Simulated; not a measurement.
## Gd chain started as a strip of triangles: period, moment and channels by functional

Aim: how far do the period, the moment and the conductance of the Gd chain started as a strip of triangles depend on the functional, the datasets and spin-orbit coupling, and at what cost?

Main program and level: unnamed code; DFT PBE, plane waves, PAW; relaxation of a chain's period, in the first sound run; inputs show where later runs differ.

## (1) Starting point

The cell holds 2 atoms: 2 Gd. Cell: a = 9.000 Å, b = 7.500 Å, c = 3.836 Å, α = 90.0°, β = 90.0°, γ = 90.0°. Vacuum lies along a and b. The structure's axis is c.

## (2) Relaxing the period, level PBE, functional PBE

Band widths follow the bond lengths, so the chain is relaxed first. The atoms and the third cell vector are free; the box across stays fixed as vacuum. Moments are seeded so that a magnetic state can form if it lies lower. A Fermi-Dirac smearing is set since the result may be a metal. The pressure printed is a third of the stress's trace over the whole box, vacuum included; only the stress along the axis is relaxed.

Contents of input.yaml:

```yaml
crystal:
  lattice:
    - [9.0, 0.0, 0.0]
    - [0.0, 7.5, 0.0]
    - [0.0, 0.0, 3.83572]
  atoms:
    - { symbol: Gd, position: [0.317937778, 0.5, 0.0], spin: 7.0 }
    - { symbol: Gd, position: [0.682062222, 0.5, 0.5], spin: 7.0 }
magnetization:
  spin_polarized: true
kpoints:
  mp_grid: { grid: [1, 1, 21] }
scf:
  occupations: { method: fermi_dirac, width: 0.05 }
hamiltonian:
  xc: pbe
relax:
  cell: { fix: [a, b, alpha, beta, gamma] }
  max_steps: 60
```

Command:

```sh
$ dft run input.yaml --threads 4 --pin off --max-ram 8192MiB --backend cpu --events-out ev --progress --plain --runs-dir out
```

Numbers of over 12 decimals in the logs are rounded to 6 here.

What it wrote:

```text
Engine: dft, x86_64-unknown-linux-gnu
Pseudopotentials: kind: paw
Pseudopotential: Gd, paw, valence charge 18, recommended cutoff 420 eV (normal), Gd.paw
Functional definition: PBE
  parameter kappa = 0.804
  parameter beta = 0.066725
  exchange = pbe_x(kappa = kappa, mu = beta*pi^2/3)
  correlation = pbe_c(beta = beta)
Crystal: 2 atoms, lattice volume = 258.911 Å³
Basis set: ecut = 420 eV, 5087 PW (Γ), exchange–correlation on 128×108×54 points (8 copies of the dense FFT grid, shifted against one another)
Bands: 30, of which v1, the nominal top of the filled ones, is band 18 counted from 1 (17 counted from 0)
Symmetry: 8 space group operations
Space group: Pmma (ITA 51), of the structure as read, at distance tolerance 6.4e-5 Å
Magnetic group: BNS 51.289 (UNI 387), of the structure as read, at distance tolerance 6.4e-5 Å
k-points: 11 of 21
Non-local potential: Gd, projectors of the file, l = 0: 3, l = 1: 2, l = 2: 2, l = 3: 3
PAW form: soft (Blöchl's): semilocal exchange-correlation on the pseudo side does not see the compensation charge
PAW one-centre angular grid: Gd, 590 points (default); XC on 64 Gauss nodes
Initial density: superposition of atomic densities (neutral atoms: chi_scale 0, normalization atom)
Starting moments: Σ|m| = 14 μB on 2 of 2 sites
Initial wavefunctions: pseudopotential atomic-orbital guess
Functional: x = pbe(κ = 0.804, μ = 0.219515), c = pbe(β = 0.066725)
SCF iter   1: F=—  HF=-18661.172510 eV  |F-HF|=—  |Δ(HF+E_count)|=         —  Δρ=1.24e-2 (↑1.24e-2 ↓9.47e-3)  dr2=5.37e0  dr2_m=1.11e-1  M=14.693 μB ∫|m|=14.694 μB  β_m=0.30  ethr=3.10e-3  ⟨swp⟩=5.5  Hψ=2479  notcnv=0
Mixer restart at iter 1: flushing history
preconditioner: auto → LDOS  [metal: Δε(μ)=0.059 eV  Ē_g=4.200 eV  σ=0.050 eV  W_gap=0.28  n_scr=30 (ndim 8)  ℏωp=10.3 eV  f_vac=0.406  D(μ)=14.59/eV (n_scr^D=132)]
spin=Collinear: LDOS preconditioning applied to the charge; magnetization (m = ρ↑ − ρ↓) channel mixes plain (no charge-response kernel on spin).
SCF iter   2: F=—  HF=-18660.560169 eV  |F-HF|=—  |Δ(HF+E_count)|=   6.12e-1  Δρ=9.36e-3 (↑9.36e-3 ↓7.30e-3)  dr2=2.13e0  dr2_m=8.69e-2  M=15.071 μB ∫|m|=15.071 μB  β_m=0.57  ethr=3.10e-3  ⟨swp⟩=3.0  Hψ=1056  notcnv=0
SCF iter   3: F=—  HF=-18660.341793 eV  |F-HF|=—  |Δ(HF+E_count)|=   2.18e-1  Δρ=3.33e-3 (↑3.33e-3 ↓3.16e-3)  dr2=5.04e-2  dr2_m=1.79e-2  M=15.876 μB ∫|m|=15.876 μB  β_m=0.61  ethr=3.10e-3  ⟨swp⟩=3.2  Hψ=1086  notcnv=0
SCF iter   4: F=—  HF=-18660.393978 eV  |F-HF|=—  |Δ(HF+E_count)|=   5.22e-2  Δρ=2.13e-3 (↑1.92e-3 ↓2.13e-3)  dr2=4.53e-2  dr2_m=6.97e-3  M=16.080 μB ∫|m|=16.080 μB  β_m=0.81  ethr=1.40e-4  ⟨swp⟩=3.0  Hψ=1175  notcnv=0
SCF iter   5: F=—  HF=-18660.437155 eV  |F-HF|=—  |Δ(HF+E_count)|=   4.32e-2  Δρ=1.11e-3 (↑1.11e-3 ↓7.90e-4)  dr2=1.02e-2  dr2_m=8.73e-4  M=16.290 μB ∫|m|=16.291 μB  β_m=0.79  ethr=1.26e-4  ⟨swp⟩=3.4  Hψ=1476  notcnv=0
SCF iter   6: F=—  HF=-18660.440870 eV  |F-HF|=—  |Δ(HF+E_count)|=   3.71e-3  Δρ=6.87e-4 (↑5.45e-4 ↓6.87e-4)  dr2=2.15e-3  dr2_m=6.38e-4  M=16.397 μB ∫|m|=16.397 μB  β_m=0.89  ethr=2.84e-5  ⟨swp⟩=2.5  Hψ=1119  notcnv=0
SCF iter   7: F=—  HF=-18660.444658 eV  |F-HF|=—  |Δ(HF+E_count)|=   3.79e-3  Δρ=5.02e-4 (↑5.02e-4 ↓4.30e-4)  dr2=1.63e-3  dr2_m=1.26e-4  M=16.440 μB ∫|m|=16.440 μB  β_m=0.92  ethr=5.96e-6  ⟨swp⟩=2.0  Hψ=1313  notcnv=0
SCF iter   8: F=—  HF=-18660.445565 eV  |F-HF|=—  |Δ(HF+E_count)|=   9.07e-4  Δρ=3.07e-4 (↑3.07e-4 ↓1.85e-4)  dr2=4.46e-4  dr2_m=7.41e-5  M=16.438 μB ∫|m|=16.439 μB  β_m=0.78  ethr=4.54e-6  ⟨swp⟩=2.0  Hψ=1289  notcnv=0
SCF iter   9: F=—  HF=-18660.445503 eV  |F-HF|=—  |Δ(HF+E_count)|=   6.19e-5  Δρ=1.36e-4 (↑1.36e-4 ↓1.14e-4)  dr2=6.64e-5  dr2_m=2.30e-5  M=16.425 μB ∫|m|=16.425 μB  β_m=0.89  ethr=1.24e-6  ⟨swp⟩=1.7  Hψ=739  notcnv=0
SCF iter  10: F=—  HF=-18660.445649 eV  |F-HF|=—  |Δ(HF+E_count)|=   1.46e-4  Δρ=5.90e-5 (↑3.60e-5 ↓5.90e-5)  dr2=1.81e-5  dr2_m=2.44e-6  M=16.420 μB ∫|m|=16.420 μB  β_m=0.91  ethr=1.85e-7  ⟨swp⟩=2.5  Hψ=1244  notcnv=0
SCF iter  11: F=—  HF=-18660.445643 eV  |F-HF|=—  |Δ(HF+E_count)|=   6.55e-6  Δρ=3.46e-5 (↑1.18e-5 ↓3.46e-5)  dr2=1.19e-6  dr2_m=8.80e-7  M=16.420 μB ∫|m|=16.420 μB  β_m=0.96  ethr=5.03e-8  ⟨swp⟩=2.5  Hψ=1262  notcnv=0
SCF iter  12: F=—  HF=-18660.445647 eV  |F-HF|=—  |Δ(HF+E_count)|=   4.57e-6  Δρ=1.97e-5 (↑1.66e-5 ↓1.97e-5)  dr2=4.12e-6  dr2_m=2.04e-7  M=16.420 μB ∫|m|=16.420 μB  β_m=0.84  ethr=3.31e-9  ⟨swp⟩=3.0  Hψ=1328  notcnv=0
SCF iter  13: F=—  HF=-18660.445649 eV  |F-HF|=—  |Δ(HF+E_count)|=   2.04e-6  Δρ=6.19e-6 (↑3.24e-6 ↓6.19e-6)  dr2=1.03e-7  dr2_m=2.95e-8  M=16.420 μB ∫|m|=16.420 μB  β_m=0.92  ethr=3.31e-9  ⟨swp⟩=2.3  Hψ=1224  notcnv=0
SCF iter  14: F=—  HF=-18660.445650 eV  |F-HF|=—  |Δ(HF+E_count)|=   4.05e-7  Δρ=4.05e-6 (↑3.38e-6 ↓4.05e-6)  dr2=6.82e-8  dr2_m=1.89e-8  M=16.419 μB ∫|m|=16.419 μB  β_m=0.86  ethr=2.86e-10  ⟨swp⟩=2.9  Hψ=1245  notcnv=0
SCF iter  15: F=—  HF=-18660.445650 eV  |F-HF|=—  |Δ(HF+E_count)|=   7.67e-8  Δρ=1.99e-6 (↑1.99e-6 ↓9.20e-7)  dr2=2.40e-8  dr2_m=2.86e-9  M=16.420 μB ∫|m|=16.420 μB  β_m=0.83  ethr=1.90e-10  ⟨swp⟩=2.3  Hψ=1124  notcnv=0
SCF iter  16: F=—  HF=-18660.445650 eV  |F-HF|=—  |Δ(HF+E_count)|=   1.63e-9  Δρ=6.61e-7 (↑5.43e-7 ↓6.61e-7)  dr2=2.57e-9  dr2_m=2.68e-10  M=16.420 μB ∫|m|=16.420 μB  β_m=0.84  ethr=6.67e-11  ⟨swp⟩=2.7  Hψ=1160  notcnv=0
SCF iter  17: F=-18660.445650 eV  HF=-18660.445650 eV  |F-HF|=9.91e-9  |Δ(HF+E_count)|=   3.68e-9  Δρ=2.19e-6 (↑4.06e-7 ↓2.19e-6)  dr2=1.16e-8  dr2_m=3.29e-9  M=16.420 μB ∫|m|=16.420 μB  ethr=7.15e-12  ⟨swp⟩=1.1  Hψ=1956  notcnv=0
SCF 1 converged in 17 iterations: F = -18660.445650 eV  dr2 = 1.16e-8
  greatest PAW one-centre occupation: 1.000 electrons in one spin orbital (limit 2), on the Gd atom at site 1 (counted from 0), in its partial waves of l = 0
relax step   1: F+E_penalty+E_count = -18660.44564975 eV  Δ(F+E_penalty+E_count) = +0.000e0 eV  max|allowed force component| = 5.651e-1 eV/Å  Δτ_max = 0.0000 Å  P = -1.456 GPa  Ω = 258.911 Å³  fix = [a, b, alpha, beta, gamma]  reactions: a -1.761, b -0.306 GPa  (17 SCF iters, dr2 threshold 1.00e-7 eV, accepted)
Crystal: 2 atoms, lattice volume = 250.290 Å³
Basis set: ecut = 420 eV, 4883 PW (Γ), exchange–correlation on 128×108×54 points (8 copies of the dense FFT grid, shifted against one another)
Initial density: handed on by an earlier stage of this run
Starting moments: Σ|m| = 14 μB on 2 of 2 sites; this step starts from the density that it was given
Initial wavefunctions: those handed on with the density
[...]
SCF 3 converged in 11 iterations: F = -18660.858872 eV  dr2 = 4.37e-8
relax step   3: F+E_penalty+E_count = -18660.85887175 eV  Δ(F+E_penalty+E_count) = -2.162e-1 eV  max|allowed force component| = 1.529e-1 eV/Å  Δτ_max = 0.1960 Å  P = -0.449 GPa  Ω = 242.476 Å³  energy of the carried Pulay correction = +9.036e-4 eV  fix = [a, b, alpha, beta, gamma]  reactions: a -0.237, b -0.387 GPa  (11 SCF iters, dr2 threshold 2.00e-7 eV, accepted)
[...]
relax step   4: F+E_penalty+E_count = -18660.86334659 eV  Δ(F+E_penalty+E_count) = -4.475e-3 eV  max|allowed force component| = 2.969e-1 eV/Å  Δτ_max = 0.0821 Å  P = +0.114 GPa  Ω = 236.638 Å³  energy of the carried Pulay correction = +1.239e-3 eV  fix = [a, b, alpha, beta, gamma]  reactions: a +0.654, b -0.419 GPa  (10 SCF iters, dr2 threshold 2.00e-7 eV, accepted)
[...]
relax step   5: F+E_penalty+E_count = -18660.87965724 eV  Δ(F+E_penalty+E_count) = -1.631e-2 eV  max|allowed force component| = 2.563e-2 eV/Å  Δτ_max = 0.0676 Å  P = -0.135 GPa  Ω = 235.070 Å³  energy of the carried Pulay correction = +1.331e-3 eV  fix = [a, b, alpha, beta, gamma]  reactions: a +0.010, b -0.414 GPa  (10 SCF iters, dr2 threshold 2.00e-7 eV, accepted)
[...]
relax step   6: F+E_penalty+E_count = -18660.87981346 eV  Δ(F+E_penalty+E_count) = -1.562e-4 eV  max|allowed force component| = 6.567e-3 eV/Å  Δτ_max = 0.0081 Å  P = -0.105 GPa  Ω = 235.183 Å³  energy of the carried Pulay correction = +1.324e-3 eV  fix = [a, b, alpha, beta, gamma]  reactions: a +0.083, b -0.415 GPa  (10 SCF iters, dr2 threshold 4.10e-8 eV, accepted)
Basis set: ecut = 420 eV, 4593 PW (Γ), exchange–correlation on 128×108×48 points (8 copies of the dense FFT grid, shifted against one another)
Initial wavefunctions: pseudopotential atomic-orbital guess (no wavefunctions were taken with the density)
iter 1 solved again at ethr=4.47e-8 eV; its pass at ethr=3.10e-3 eV (dr2=1.61e-5 eV) is discarded
SCF iter   1: F=—  HF=-18660.878853 eV  |F-HF|=—  |Δ(HF+E_count)|=         —  Δρ=4.60e-5 (↑2.23e-5 ↓4.60e-5)  dr2=3.78e-7  dr2_m=2.30e-6  M=17.040 μB ∫|m|=17.044 μB  β_m=0.65  ethr=4.47e-8  ⟨swp⟩=4.8  Hψ=4956  notcnv=0
preconditioner: auto → LDOS  [metal: Δε(μ)=0.010 eV  Ē_g=4.482 eV  σ=0.050 eV  W_gap=0.05  n_scr=30 (ndim 8)  ℏωp=10.8 eV  f_vac=0.512  D(μ)=8.72/eV (n_scr^D=74)]
spin=Collinear: LDOS preconditioning applied to the charge; magnetization (m = ρ↑ − ρ↓) channel mixes plain (no charge-response kernel on spin).
SCF iter   2: F=—  HF=-18660.878838 eV  |F-HF|=—  |Δ(HF+E_count)|=   1.49e-5  Δρ=1.77e-5 (↑1.25e-5 ↓1.77e-5)  dr2=5.07e-7  dr2_m=3.45e-7  M=17.040 μB ∫|m|=17.044 μB  β_m=0.60  ethr=1.05e-9  ⟨swp⟩=2.2  Hψ=1224  notcnv=0
SCF iter   3: F=—  HF=-18660.878838 eV  |F-HF|=—  |Δ(HF+E_count)|=   5.42e-7  Δρ=5.49e-6 (↑3.98e-6 ↓5.49e-6)  dr2=1.17e-8  dr2_m=4.45e-8  M=17.040 μB ∫|m|=17.044 μB  β_m=0.64  ethr=1.05e-9  ⟨swp⟩=2.5  Hψ=1138  notcnv=0
SCF iter   4: F=—  HF=-18660.878838 eV  |F-HF|=—  |Δ(HF+E_count)|=   8.59e-8  Δρ=7.63e-7 (↑7.63e-7 ↓7.22e-7)  dr2=2.14e-9  dr2_m=2.96e-10  M=17.040 μB ∫|m|=17.044 μB  β_m=0.71  ethr=3.26e-11  ⟨swp⟩=2.0  Hψ=1218  notcnv=0
SCF iter   5: F=—  HF=-18660.878838 eV  |F-HF|=—  |Δ(HF+E_count)|=   1.25e-8  Δρ=7.05e-7 (↑7.05e-7 ↓5.51e-7)  dr2=8.05e-10  dr2_m=6.82e-10  M=17.040 μB ∫|m|=17.044 μB  β_m=0.86  ethr=5.94e-12  ⟨swp⟩=2.5  Hψ=1243  notcnv=0
SCF iter   6: F=—  HF=-18660.878838 eV  |F-HF|=—  |Δ(HF+E_count)|=   4.65e-9  Δρ=3.47e-7 (↑3.06e-7 ↓3.47e-7)  dr2=4.31e-10  dr2_m=4.93e-11  M=17.040 μB ∫|m|=17.044 μB  β_m=0.77  ethr=2.24e-12  ⟨swp⟩=2.2  Hψ=1172  notcnv=0
SCF iter   7: F=—  HF=-18660.878838 eV  |F-HF|=—  |Δ(HF+E_count)|=   1.19e-9  Δρ=8.09e-8 (↑8.09e-8 ↓8.07e-8)  dr2=2.29e-11  dr2_m=6.87e-12  M=17.040 μB ∫|m|=17.044 μB  β_m=0.78  ethr=1.20e-12  ⟨swp⟩=2.0  Hψ=1190  notcnv=0
SCF iter   8: F=—  HF=-18660.878838 eV  |F-HF|=—  |Δ(HF+E_count)|=  4.37e-11  Δρ=5.32e-8 (↑4.20e-8 ↓5.32e-8)  dr2=6.42e-12  dr2_m=3.73e-12  M=17.040 μB ∫|m|=17.044 μB  β_m=0.89  ethr=1.00e-12  ⟨swp⟩=2.0  Hψ=903  notcnv=0
SCF iter   9: F=—  HF=-18660.878838 eV  |F-HF|=—  |Δ(HF+E_count)|=  2.18e-11  Δρ=3.03e-8 (↑3.03e-8 ↓3.01e-8)  dr2=1.28e-12  dr2_m=1.68e-12  M=17.040 μB ∫|m|=17.044 μB  β_m=0.94  ethr=1.00e-12  ⟨swp⟩=1.0  Hψ=660  notcnv=0
SCF iter  10: F=-18660.878838 eV  HF=-18660.878838 eV  |F-HF|=0.00e0  |Δ(HF+E_count)|=  3.64e-12  Δρ=3.32e-8 (↑8.87e-9 ↓3.32e-8)  dr2=3.01e-12  dr2_m=5.05e-13  M=17.040 μB ∫|m|=17.044 μB  ethr=1.00e-12  ⟨swp⟩=4.9  Hψ=2881  notcnv=0
SCF 7 converged in 10 iterations: F = -18660.878838 eV  dr2 = 3.01e-12
relax step   7: F+E_penalty+E_count = -18660.87883841 eV  Δ(F+E_penalty+E_count) = +9.751e-4 eV  max|allowed force component| = 6.721e-3 eV/Å  Δτ_max = 0.0000 Å  P = -0.108 GPa  Ω = 235.183 Å³  fix = [a, b, alpha, beta, gamma]  reactions: a +0.082, b -0.417 GPa  stress off target by 1.22e-2 GPa on what of the cell is left free  SCF on the basis re-selected at this cell (its energy is not comparable with the rows above)  (10 SCF iters)
basis re-selected at this cell: Δ(F+E_penalty+E_count) = +9.751e-4 eV, ΔP = -0.003 GPa vs the last step (what re-selecting the basis moved, of the pressure what is left beyond the Pulay correction that the steps carried, after the strain that the cell walked since its last selection, with what the two solves' SCF thresholds leave and, on support functions, any second-order correction that the steps lacked; it is no measure of the basis error at this ecutwfc). The dense FFT grid was sized anew with the basis: this SCF ran on 64×54×24 points, the steps before it on 64×54×27, so part of this shift can come from that change (see relax.cell in the input reference). [rest of the remark cut]
SCF converged after 10 iterations
Magnetization: 17.0403 μB (26.5202 up, 9.4798 down)
Absolute magnetization: 17.0443 μB (∫|ρ↑−ρ↓|, with the PAW one-centre terms)
Spin contamination: 0.0364 ħ² per cell (⟨S²⟩ above its minimum at these occupations)
Per-site moments (μB) at R_I (Å): [(7.571788, 1.317806), (7.571788, 1.317806)]
Free energy (F): -18660.878838 eV
Harris-Foulkes:  -18660.878838 eV  (|F-HF|=0.00e0)
Internal energy: -18660.799165 eV  (E = F + TS)
E sigma→0 (E₀):  -18660.839002 eV
Entropy (-TS):   -0.079673 eV (-39.837 meV/atom)
Fermi energy:    1.722967 eV
--- Per-component energies (eV) ---
  E_band       = -451.649137
  E_kinetic    = 800.085158
  E_local      = -8981.559207  (includes V_loc(G=0)·N_el)
  E_nonlocal   = 590.627359
  E_hartree    = 3926.374099
  E_xc         = -460.741787
  E_vxc        = -498.404143  (∫ρ·V_xc dr)
  E_paw        = -12904.578682  (= ΣΔE_a)
  E_vpaw       = -215.146687  (= ΣTr[D̂ρ^β])
  E_aug_tail   = 0.000000  (compensation charges beyond the density's cutoff)
  E_ewald      = -1631.006106
  E_smearing   = -0.079673  (= −TS)
  E_closure    = -0.000000  (closes the sum)
  Σ components = -18660.878838   (vs F -18660.878838, Δ=0.00e0)
--- Forces (eV/Å), atoms counted from 1 ---
  atom   1  Gd    -0.00672105     0.00000000     0.00000000
  atom   2  Gd     0.00672105    -0.00000000     0.00000000
  max |Σ_I F_I| component: 8.67e-19 eV/Å
--- Stress (GPa, compression-positive) ---
        0.081736       0.000000       0.000000
        0.000000      -0.417185      -0.000000
        0.000000      -0.000000       0.012157
  P = ⅓ Tr σ = -0.1078 GPa (-1.078 kbar)
--- Relaxed structure (6 steps of the walk, 6 accepted, 1 SCFs on fresh bases) ---
  F+E_penalty+E_count = -18660.87883841 eV   max|allowed force component| = 6.721e-3 eV/Å   (the final SCF, on the basis selected at the relaxed cell)
  cell:  # Å, volume = 235.1833 Å³
    - [9.0, 0.0, 0.0]
    - [0.0, 7.5, 0.0]
    - [0.0, 0.0, 3.484197]
  atoms:
    - { symbol: Gd, position: [0.351229, 0.500000, 0.0] }
    - { symbol: Gd, position: [0.648771, 0.500000, 0.5] }
```

Wall time 43 s (4 threads of Intel Xeon 6975P-C (Granite Rapids), shared host); peak memory 0.69 GiB; 86 s of CPU time.

The steps of the relaxation:

```csv
step,energy less that of the first step (eV),largest force component (eV/Å),pressure (GPa),volume (Å³)
1,0.0000,0.5651,-1.46,258.91
2,-0.1970,0.5041,-1.17,250.29
3,-0.4132,0.1529,-0.45,242.48
4,-0.4177,0.2969,0.11,236.64
5,-0.4340,0.0256,-0.13,235.07
6,-0.4342,0.0066,-0.11,235.18
7*,-0.4332,0.0067,-0.11,235.18
```

Relaxation steps marked * repeat the geometry before them on a plane-wave basis chosen anew for their cell, so energy and pressure can jump there.

Forces are held to the 8 operations that the run works with; a distortion that breaks them can't arise in this run.

```csv
cell as run,before,after,change
c (Å),3.836,3.484,-9.2 %
```

The atoms that moved most (Å, along periodic axes as changes of fractional coordinates times the final cell, across vacuum about the mean position):

```csv
atom,dx,dy,dz,length
Gd1,0.300,0.000,0.000,0.300
Gd2,-0.300,0.000,0.000,0.300
```

Final coordinates:

```cif
data_structure
_symmetry_space_group_name_H-M 'P 1'
_symmetry_Int_Tables_number 1
_cell_length_a 9.0000
_cell_length_b 7.5000
_cell_length_c 3.4842
_cell_angle_alpha 90.000
_cell_angle_beta 90.000
_cell_angle_gamma 90.000
_cell_volume 235.18
loop_
_atom_site_label
_atom_site_type_symbol
_atom_site_fract_x
_atom_site_fract_y
_atom_site_fract_z
_atom_site_occupancy
Gd1 Gd 0.35123 0.50000 0.00000 1
Gd2 Gd 0.64877 0.50000 0.50000 1
```

This step gave:

- energy at zero smearing: -18660.8390 eV
- total moment: 17.04 μB
- absolute moment: 17.04 μB
- cell length along the wire: 3.484 Å

Site moment by atom:

```csv
atom,site moment (μB)
Gd1,7.57
Gd2,7.57
```

The cell's length comes to 3.484 Å with an absolute moment of 17.04 μB a cell.

(Continued in part 2 of 4.)

[Logs are printed without paths, hosts, clocks, repeated set-up lines and the standing remarks that a program may print on its own settings, such as how far it seeks lower states.]

[Hosts, paths, dates, database ids (printed as entryN), source tags and the programs' standing remarks are cut or masked in the printed files.]
